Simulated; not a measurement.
**1T-ZnCl2 monolayer in a perpendicular field**

Wanted: the out-of-plane response of the 1T-ZnCl2 monolayer. A positive field points along +c.

Main program and level: unnamed code; plane-wave DFT, PBE-D3(BJ), built-in PAW (set soft_1); PAW set soft_1.

**1. Starting point**

The cell holds 3 atoms: 2 Cl and 1 Zn. Its edges and angles: a = 3.064 Å, b = 3.064 Å, c = 36.212 Å, α = 90.0°, β = 90.0°, γ = 120.0°. Vacuum lies along c.

**2. Relaxing the slab**

The starting cell is a guess, so the in-plane lattice and the atoms are relaxed first, with the slab cut off from its images along the normal.

input.yaml

```yaml
crystal:
  lattice:
    - [3.064394, 0.0, 0.0]
    - [-1.532197, 2.6538430512, 0.0]
    - [0.0, 0.0, 36.2118428783]
  atoms:
    - { symbol: Cl, position: [0.6666666667, 0.3333333333, 0.4639366203] }
    - { symbol: Zn, position: [0.0, 0.0, 0.5] }
    - { symbol: Cl, position: [0.3333333333, 0.6666666667, 0.5360633797] }
  periodic: [true, true, false]
kpoints:
  mp_grid: { grid: [12, 12, 1] }
hamiltonian:
  xc: pbe
  dispersion: d3bj
  pseudopotentials: { kind: paw, paw: { folder: soft_1 } }
scf:
  occupations: { method: fermi_dirac, width: 0.05 }
  convergence: { dr2_threshold: 1.0e-09 }
relax:
  f_tol: 0.004
  max_steps: 90
  cell: {}
output:
  write_potential: true
  write_density: true
  volumetric_format: npy
```

Launch:

```sh
$ dft run input.yaml --threads 2 --pin off --max-ram 3072MiB --backend cpu --events-out ev --progress --plain --runs-dir out
```

Numbers of over 12 decimals in the logs are rounded to 6 here.

The log of the run:

```text
Warning: relax.cell: scf.convergence.dr2_threshold = 1e-9 eV is looser than the 1.88609755284e-10 eV advised for a relaxation that steers and ends on the stress (1e-10 eV for each atom of the cell: 3, times the square of relax.cell.stress_2d_tol = 0.05 N/m over 12.6 Å (the atoms' height at the walk's start and 5 Å past either face), 3.965e-2 GPa, over a crystal's default 0.05). What an SCF threshold leaves in a stress goes as its square root, and in the free energy as the threshold itself, and one threshold admits the most on a small cell: [figures from the program's tests cut] Set scf.convergence.dr2_threshold to 1.88609755284e-10 eV or tighter. [rest of the remark cut]
Engine: dft, aarch64-unknown-linux-gnu
Pseudopotentials: kind: paw
Pseudopotential: Cl, paw, valence charge 7, recommended cutoff 420 eV (normal), soft_1/Cl.paw
Pseudopotential: Zn, paw, valence charge 12, recommended cutoff 420 eV (normal), soft_1/Zn.paw
Functional definition: PBE
  parameter kappa = 0.804
  parameter beta = 0.066725
  exchange = pbe_x(kappa = kappa, mu = beta*pi^2/3)
  correlation = pbe_c(beta = beta)
Crystal: 3 atoms, lattice volume = 294.490 Å³
Basis set: ecut = 420 eV, 5737 PW (Γ), exchange–correlation on 48×48×486 points (8 copies of the dense FFT grid, shifted against one another)
Bands: 17, of which v1, the nominal top of the filled ones, is band 13 counted from 1 (12 counted from 0)
Symmetry: 12 space group operations
Space group: P-3m1 (ITA 164), of the structure as read, at distance tolerance 6.7e-5 Å
k-points: 19 of 144
Non-local potential: Cl, projectors of the file, l = 0: 2, l = 1: 2, l = 2: 1
Non-local potential: Zn, projectors of the file, l = 0: 2, l = 1: 2, l = 2: 3, l = 3: 1
PAW form: soft (Blöchl's): semilocal exchange-correlation on the pseudo side does not see the compensation charge
PAW one-centre angular grid: Cl, 110 points (default); XC on 64 Gauss nodes
PAW one-centre angular grid: Zn, 590 points (default); XC on 64 Gauss nodes
Initial density: superposition of atomic densities (neutral atoms: chi_scale 0, normalization atom)
Initial wavefunctions: pseudopotential atomic-orbital guess
Functional: x = pbe(κ = 0.804, μ = 0.219515), c = pbe(β = 0.066725)
SCF iter   1: F=—  HF=-5480.186491 eV  |F-HF|=—  |Δ(HF+E_count)|=         —  Δρ=1.75e-2  dr2=1.24e0  ethr=3.10e-3  ⟨swp⟩=18.9  Hψ=4035  notcnv=0
preconditioner: auto → Resta (q_TF=auto, 1.821 Å⁻¹)  ε∞=1.7  [insulator: Δε(μ)=4.987 eV  Ē_g=13.358 eV  σ=0.050 eV  W_gap=1.00  n_scr=20 (ndim 8)  ℏωp=11.0 eV  f_vac=0.820  D(μ)=0.00/eV (n_scr^D=0)  ε∞_Penn≈1.7  vacuum switching on, ρ_ref=1.3e-2 e/Å³]
SCF iter   2: F=—  HF=-5479.807036 eV  |F-HF|=—  |Δ(HF+E_count)|=   3.79e-1  Δρ=1.09e-2  dr2=1.58e-1  ethr=3.10e-3  ⟨swp⟩=4.4  Hψ=989  notcnv=0
SCF iter   3: F=—  HF=-5479.777650 eV  |F-HF|=—  |Δ(HF+E_count)|=   2.94e-2  Δρ=3.39e-3  dr2=2.86e-2  ethr=6.06e-4  ⟨swp⟩=3.8  Hψ=955  notcnv=0
SCF iter   4: F=—  HF=-5479.773469 eV  |F-HF|=—  |Δ(HF+E_count)|=   4.18e-3  Δρ=2.22e-3  dr2=5.14e-3  ethr=1.10e-4  ⟨swp⟩=2.7  Hψ=775  notcnv=0
SCF iter   5: F=—  HF=-5479.774703 eV  |F-HF|=—  |Δ(HF+E_count)|=   1.23e-3  Δρ=3.84e-4  dr2=8.02e-4  ethr=1.98e-5  ⟨swp⟩=3.5  Hψ=954  notcnv=0
SCF iter   6: F=—  HF=-5479.774545 eV  |F-HF|=—  |Δ(HF+E_count)|=   1.58e-4  Δρ=7.63e-5  dr2=1.37e-5  ethr=3.08e-6  ⟨swp⟩=3.1  Hψ=641  notcnv=0
SCF iter   7: F=—  HF=-5479.774535 eV  |F-HF|=—  |Δ(HF+E_count)|=   1.05e-5  Δρ=1.39e-5  dr2=2.09e-7  ethr=5.27e-8  ⟨swp⟩=3.8  Hψ=891  notcnv=0
SCF iter   8: F=—  HF=-5479.774623 eV  |F-HF|=—  |Δ(HF+E_count)|=   8.87e-5  Δρ=4.18e-6  dr2=3.04e-8  ethr=8.05e-10  ⟨swp⟩=3.4  Hψ=764  notcnv=0
SCF iter   9: F=—  HF=-5479.774623 eV  |F-HF|=—  |Δ(HF+E_count)|=   3.63e-8  Δρ=6.65e-7  dr2=1.00e-9  ethr=3.85e-12  ⟨swp⟩=11.6  Hψ=3433  notcnv=0
SCF iter  10: F=-5479.774623 eV  HF=-5479.774623 eV  |F-HF|=5.46e-12  |Δ(HF+E_count)|=  2.85e-10  Δρ=4.59e-8  dr2=4.92e-12  ethr=3.85e-12  ⟨swp⟩=10.4  Hψ=2537  notcnv=0
SCF 1 converged in 10 iterations: F = -5479.774623 eV  dr2 = 4.92e-12
  greatest PAW one-centre occupation: 0.991 electrons in one spin orbital (limit 2), on the Zn atom at site 1 (counted from 0), in its partial waves of l = 2
relax step   1: F+E_penalty+E_count = -5479.77462334 eV  Δ(F+E_penalty+E_count) = +0.000e0 eV  max|allowed force component| = 3.823e0 eV/Å  Δτ_max = 0.0000 Å  P = +27.645 N/m  Ω = 294.490 Å³  fix = [c, alpha, beta]  reactions: c +0.000 N/m  (10 SCF iters, accepted)
Crystal: 3 atoms, lattice volume = 324.201 Å³
Basis set: ecut = 420 eV, 6457 PW (Γ), exchange–correlation on 48×48×486 points (8 copies of the dense FFT grid, shifted against one another)
Initial density: handed on by an earlier stage of this run
Initial wavefunctions: those handed on with the density
iter 1 solved again at ethr=1.88e-4 eV; its pass at ethr=3.10e-3 eV (dr2=4.90e-2 eV) is discarded
SCF iter   1: F=—  HF=-5481.169969 eV  |F-HF|=—  |Δ(HF+E_count)|=         —  Δρ=2.83e-3  dr2=4.83e-2  ethr=1.88e-4  ⟨swp⟩=2.6  Hψ=3358  notcnv=0
preconditioner: auto → Resta (q_TF=auto, 1.792 Å⁻¹)  ε∞=1.7  [insulator: Δε(μ)=4.642 eV  Ē_g=12.887 eV  σ=0.050 eV  W_gap=1.00  n_scr=20 (ndim 8)  ℏωp=10.5 eV  f_vac=0.819  D(μ)=0.00/eV (n_scr^D=0)  ε∞_Penn≈1.7  vacuum switching on, ρ_ref=1.2e-2 e/Å³]
SCF iter   2: F=—  HF=-5481.159711 eV  |F-HF|=—  |Δ(HF+E_count)|=   1.03e-2  Δρ=9.99e-4  dr2=2.88e-3  ethr=1.86e-4  ⟨swp⟩=4.4  Hψ=854  notcnv=0
SCF iter   3: F=—  HF=-5481.159952 eV  |F-HF|=—  |Δ(HF+E_count)|=   2.41e-4  Δρ=5.24e-4  dr2=6.00e-4  ethr=1.11e-5  ⟨swp⟩=3.3  Hψ=695  notcnv=0
SCF iter   4: F=—  HF=-5481.160263 eV  |F-HF|=—  |Δ(HF+E_count)|=   3.10e-4  Δρ=1.96e-4  dr2=8.29e-5  ethr=2.31e-6  ⟨swp⟩=2.3  Hψ=600  notcnv=0
SCF iter   5: F=—  HF=-5481.160278 eV  |F-HF|=—  |Δ(HF+E_count)|=   1.59e-5  Δρ=1.09e-4  dr2=2.13e-5  ethr=3.19e-7  ⟨swp⟩=2.9  Hψ=768  notcnv=0
SCF iter   6: F=—  HF=-5481.160276 eV  |F-HF|=—  |Δ(HF+E_count)|=   2.38e-6  Δρ=2.27e-5  dr2=9.96e-7  ethr=8.18e-8  ⟨swp⟩=2.3  Hψ=572  notcnv=0
SCF iter   7: F=—  HF=-5481.160361 eV  |F-HF|=—  |Δ(HF+E_count)|=   8.47e-5  Δρ=3.48e-6  dr2=2.46e-8  ethr=3.83e-9  ⟨swp⟩=3.4  Hψ=813  notcnv=0
SCF iter   8: F=—  HF=-5481.160361 eV  |F-HF|=—  |Δ(HF+E_count)|=   1.99e-8  Δρ=1.43e-6  dr2=4.03e-9  ethr=9.45e-11  ⟨swp⟩=2.8  Hψ=687  notcnv=0
SCF iter   9: F=-5481.160361 eV  HF=-5481.160361 eV  |F-HF|=4.73e-11  |Δ(HF+E_count)|=   2.85e-9  Δρ=1.12e-7  dr2=3.58e-11  ethr=3.85e-12  ⟨swp⟩=11.7  Hψ=2782  notcnv=0
SCF 2 converged in 9 iterations: F = -5481.160361 eV  dr2 = 3.58e-11
[...]
relax step   5: F+E_penalty+E_count = -5481.80377317 eV  Δ(F+E_penalty+E_count) = -9.678e-3 eV  max|allowed force component| = 2.240e-2 eV/Å  Δτ_max = 0.0029 Å  P = +0.150 N/m  Ω = 392.294 Å³  energy of the carried Pulay correction = -7.025e-3 eV  fix = [c, alpha, beta]  reactions: c +0.000 N/m  (7 SCF iters, accepted)
relax step   6: F+E_penalty+E_count = -5481.80387840 eV  Δ(F+E_penalty+E_count) = -1.052e-4 eV  max|allowed force component| = 6.154e-4 eV/Å  Δτ_max = 0.0009 Å  P = +0.005 N/m  Ω = 393.403 Å³  energy of the carried Pulay correction = -7.087e-3 eV  fix = [c, alpha, beta]  reactions: c +0.000 N/m  (6 SCF iters, accepted)
relax step   7: F+E_penalty+E_count = -5481.81612460 eV  Δ(F+E_penalty+E_count) = -1.225e-2 eV  max|allowed force component| = 2.992e-3 eV/Å  Δτ_max = 0.0000 Å  P = +0.254 N/m  Ω = 393.403 Å³  fix = [c, alpha, beta]  reactions: c +0.000 N/m  stress off target by 2.54e-1 N/m on what of the cell is left free  SCF on the basis re-selected at this cell (its energy is not comparable with the rows above)  (8 SCF iters)
relax step   8: F+E_penalty+E_count = -5481.81665065 eV  Δ(F+E_penalty+E_count) = -5.260e-4 eV  max|allowed force component| = 1.371e-2 eV/Å  Δτ_max = 0.0081 Å  P = +0.034 N/m  Ω = 396.747 Å³  energy of the carried Pulay correction = -2.120e-4 eV  fix = [c, alpha, beta]  reactions: c +0.000 N/m  (7 SCF iters, accepted)
relax step   9: F+E_penalty+E_count = -5481.81666398 eV  Δ(F+E_penalty+E_count) = -1.333e-5 eV  max|allowed force component| = 5.166e-3 eV/Å  Δτ_max = 0.0022 Å  P = -0.014 N/m  Ω = 396.874 Å³  energy of the carried Pulay correction = -2.199e-4 eV  fix = [c, alpha, beta]  reactions: c -0.000 N/m  (6 SCF iters, accepted)
relax step  10: F+E_penalty+E_count = -5481.81667079 eV  Δ(F+E_penalty+E_count) = -6.819e-6 eV  max|allowed force component| = 3.599e-6 eV/Å  Δτ_max = 0.0006 Å  P = -0.000 N/m  Ω = 396.823 Å³  energy of the carried Pulay correction = -2.167e-4 eV  fix = [c, alpha, beta]  reactions: c -0.000 N/m  (5 SCF iters, accepted)
iter 1 solved again at ethr=7.30e-6 eV; its pass at ethr=3.10e-3 eV (dr2=1.90e-3 eV) is discarded
SCF iter   1: F=—  HF=-5481.815297 eV  |F-HF|=—  |Δ(HF+E_count)|=         —  Δρ=5.10e-5  dr2=4.18e-7  ethr=7.30e-6  ⟨swp⟩=3.7  Hψ=4611  notcnv=0
eigensolver tolerance schedule: the retry pair's looser diagonalisation over-reported the residual by 4536.49 of it (diagonalisation noise at an unbounded share of the residual, at the tolerance the schedule requests for it); recorded, not acted on — ethr = c·dr2/N_el stays at c = 1.0e-1
preconditioner: auto → Resta (q_TF=auto, 1.732 Å⁻¹)  ε∞=1.6  [insulator: Δε(μ)=4.562 eV  Ē_g=12.286 eV  σ=0.050 eV  W_gap=1.00  n_scr=18 (ndim 8)  ℏωp=9.5 eV  f_vac=0.820  D(μ)=0.00/eV (n_scr^D=0)  ε∞_Penn≈1.6  vacuum switching on, ρ_ref=1.1e-2 e/Å³]
SCF iter   2: F=—  HF=-5481.816307 eV  |F-HF|=—  |Δ(HF+E_count)|=   1.01e-3  Δρ=2.75e-5  dr2=3.41e-7  ethr=1.61e-9  ⟨swp⟩=5.3  Hψ=1277  notcnv=0
SCF iter   3: F=—  HF=-5481.816804 eV  |F-HF|=—  |Δ(HF+E_count)|=   4.97e-4  Δρ=7.35e-6  dr2=1.07e-7  ethr=1.31e-9  ⟨swp⟩=2.8  Hψ=647  notcnv=0
SCF iter   4: F=—  HF=-5481.816888 eV  |F-HF|=—  |Δ(HF+E_count)|=   8.43e-5  Δρ=1.52e-6  dr2=1.02e-8  ethr=4.12e-10  ⟨swp⟩=3.2  Hψ=699  notcnv=0
SCF iter   5: F=—  HF=-5481.816890 eV  |F-HF|=—  |Δ(HF+E_count)|=   1.41e-6  Δρ=5.67e-7  dr2=1.33e-9  ethr=3.92e-11  ⟨swp⟩=2.6  Hψ=623  notcnv=0
iter 6 met the thresholds in force, and the SCF goes on: an eigenvalue changes by 2.89 meV, over its tolerance of 1.04 meV (output.eigenvalues, Limitations)
SCF iter   6: F=-5481.816891 eV  HF=-5481.816890 eV  |F-HF|=6.45e-7  |Δ(HF+E_count)|=   7.28e-7  Δρ=2.02e-7  dr2=5.92e-11  ethr=3.85e-12  ⟨swp⟩=19.5  Hψ=3348  notcnv=0
SCF iter   7: F=-5481.816891 eV  HF=-5481.816891 eV  |F-HF|=5.57e-8  |Δ(HF+E_count)|=   5.89e-7  Δρ=5.62e-8  dr2=1.36e-11  ethr=1.00e-12  ⟨swp⟩=8.7  Hψ=2486  notcnv=0
SCF 11 converged in 7 iterations: F = -5481.816891 eV  dr2 = 1.36e-11
relax step  11: F+E_penalty+E_count = -5481.81689114 eV  Δ(F+E_penalty+E_count) = -2.203e-4 eV  max|allowed force component| = 2.372e-5 eV/Å  Δτ_max = 0.0000 Å  P = -0.000 N/m  Ω = 396.823 Å³  fix = [c, alpha, beta]  reactions: c -0.000 N/m  stress off target by 9.95e-5 N/m on what of the cell is left free  SCF on the basis re-selected at this cell (its energy is not comparable with the rows above)  (7 SCF iters)
basis re-selected at this cell: Δ(F+E_penalty+E_count) = -2.203e-4 eV, ΔP = -0.000 N/m vs the last step (what re-selecting the basis moved, of the pressure what is left beyond the Pulay correction that the steps carried, after the strain that the cell walked since its last selection, with what the two solves' SCF thresholds leave and, on support functions, any second-order correction that the steps lacked; it is no m [...]
WARN: The input density's exchange-correlation potential varies sharply where the density is thin. Do not read a vacuum level from v_tot or v_xc, or from such a field of the output density. On a cell that repeats whose density bears no net charge and no dipole along the vacuum's axis use v_es (v_loc + v_h of the components); under efield.dipole_correction with no amplitude use v_es + v_field, which holds any external [...]
SCF converged after 7 iterations
an eigenvalue changed by more than its tolerance at an iteration that met the thresholds in force, so the SCF went on 1 time: the last check found none over its tolerance
Free energy (F): -5481.816891 eV
Harris-Foulkes:  -5481.816891 eV  (|F-HF|=5.57e-8)
Internal energy: -5481.816891 eV  (E = F + TS)
E sigma→0 (E₀):  -5481.816891 eV
Fermi energy:    -5.465952 eV
--- Per-component energies (eV) ---
  E_band       = -323.537378
  E_kinetic    = 450.975231
  E_local      = -45797.042346  (includes V_loc(G=0)·N_el)
  E_nonlocal   = 887.628089
  E_hartree    = 22423.762328
  E_xc         = -292.216804
  E_vxc        = -282.536095  (∫ρ·V_xc dr)
  E_paw        = -3218.759408  (= ΣΔE_a)
  E_vpaw       = -430.086680  (= ΣTr[D̂ρ^β])
  E_aug_tail   = -0.000050  (compensation charges beyond the density's cutoff)
  E_ewald      = 20064.370514
  E_disp       = -0.534446  (pairwise vdW)
  E_smearing   = -0.000000  (= −TS)
  E_closure    = -0.000000  (closes the sum)
  Σ components = -5481.816891   (vs F -5481.816891, Δ=0.00e0)
--- Forces (eV/Å), atoms counted from 1 ---
  atom   1  Cl    -0.00000000     0.00000000     0.00002372
  atom   2  Zn     0.00000000     0.00000000     0.00000000
  atom   3  Cl     0.00000000    -0.00000000    -0.00002372
  max |Σ_I F_I| component: 9.25e-18 eV/Å
--- 2D stress c σ (N/m, compression-positive) ---
       -0.000100       0.000000      -0.000000
        0.000000      -0.000100       0.000000
       -0.000000       0.000000      -0.000000
  P = ½ c Tr σ = -0.0001 N/m
--- Band table (eV; the first three rows and the last of 19) ---
  k-point 0: bands = [... 9 lower, -8.2481, -8.2481, -7.8143, -7.8143, -3.2494, -1.2405 (-1.2405°), -0.3040, -0.2093]
  k-point 1: bands = [... 9 lower, -8.5088, -8.3435, -8.0064, -7.8115, -3.0192, -0.9484 (-0.9484°), -0.2019, -0.1651]
  k-point 2: bands = [... 9 lower, -8.5776, -8.5150, -8.4489, -7.8237, -2.5797, -0.4992 (-0.4992°), -0.0173, 0.1426]
  k-point 18: bands = [... 9 lower, -10.3153, -10.0117, -8.2772, -8.2772, -2.3836, 1.0378, 1.0378, 2.6275]
  ° read free of the cell's end (the report's vacuum.weakly_bound_levels)
--- Relaxed structure (9 steps of the walk, 9 accepted, 2 SCFs on fresh bases) ---
  F+E_penalty+E_count = -5481.81689114 eV   max|allowed force component| = 2.372e-5 eV/Å   (the final SCF, on the basis selected at the relaxed cell)
  cell:  # Å, volume = 396.8233 Å³
    - [3.557197, 0, 0]
    - [-1.778599, 3.080623, 0]
    - [0, 0, 36.2118428783]
  atoms:
    - { symbol: Cl, position: [0.666667, 0.333333, 0.461975] }
    - { symbol: Zn, position: [0, 0, 0.5] }
    - { symbol: Cl, position: [0.333333, 0.666667, 0.538025] }
```

The job ended after 44 s (2 threads of Arm Neoverse V1, shared host; peak memory 0.59 GiB).

Relaxation path:

| step | energy less that of the first step (eV) | largest force component (eV/Å) | volume (Å³) |
| --- | --- | --- | --- |
| 1 | 0.0000 | 3.8231 | 294.49 |
| 2 | -1.3857 | 1.4433 | 324.20 |
| 3 | -1.8783 | 0.5234 | 355.56 |
| 4 | -2.0195 | 0.1649 | 384.07 |
| 5 | -2.0291 | 0.0224 | 392.29 |
| 6 | -2.0293 | 0.0006 | 393.40 |
| 7* | -2.0415 | 0.0030 | 393.40 |
| 8 | -2.0420 | 0.0137 | 396.75 |
| 9 | -2.0420 | 0.0052 | 396.87 |
| 10 | -2.0420 | 0.0000 | 396.82 |
| 11* | -2.0423 | 0.0000 | 396.82 |

Relaxation steps marked * repeat the geometry before them on a plane-wave basis chosen anew for their cell, so energy and pressure can jump there.

Forces are held to the 12 operations that the run works with; a distortion that breaks them can't arise in this run.

| cell as run | before | after | change |
| --- | --- | --- | --- |
| a (Å) | 3.064 | 3.557 | +16.1 % |
| b (Å) | 3.064 | 3.557 | +16.1 % |

The atoms that moved most (Å, along periodic axes as changes of fractional coordinates times the final cell, across vacuum about the mean position):

| atom | dx | dy | dz | length |
| --- | --- | --- | --- | --- |
| Cl1 | 0.000 | 0.000 | -0.071 | 0.071 |
| Cl3 | 0.000 | 0.000 | 0.071 | 0.071 |

Final coordinates:

```cif
data_structure
_symmetry_space_group_name_H-M 'P 1'
_symmetry_Int_Tables_number 1
_cell_length_a 3.5572
_cell_length_b 3.5572
_cell_length_c 36.2118
_cell_angle_alpha 90.000
_cell_angle_beta 90.000
_cell_angle_gamma 120.000
_cell_volume 396.82
loop_
_atom_site_label
_atom_site_type_symbol
_atom_site_fract_x
_atom_site_fract_y
_atom_site_fract_z
_atom_site_occupancy
Cl1 Cl 0.66667 0.33333 0.46198 1
Zn2 Zn 0.00000 0.00000 0.50000 1
Cl3 Cl 0.33333 0.66667 0.53802 1
```

This step gave:

```
gap on the k-mesh : 4.562 eV
```

The lattice constant a goes from 3.064 to 3.557 Å.

[end of part 1 of 2]

[Logs are printed without paths, hosts, clocks, repeated set-up lines and the standing remarks that a program may print on its own settings, such as how far it seeks lower states.]

[Hosts, paths, dates, database ids (printed as entryN), source tags and the programs' standing remarks are cut or masked in the printed files.]

[Maps of the electrostatic potential energy from the program leave out the sawtooth potential of an applied field or a dipole correction, so their vacuum need not be flat; planar profiles and work functions include it.]
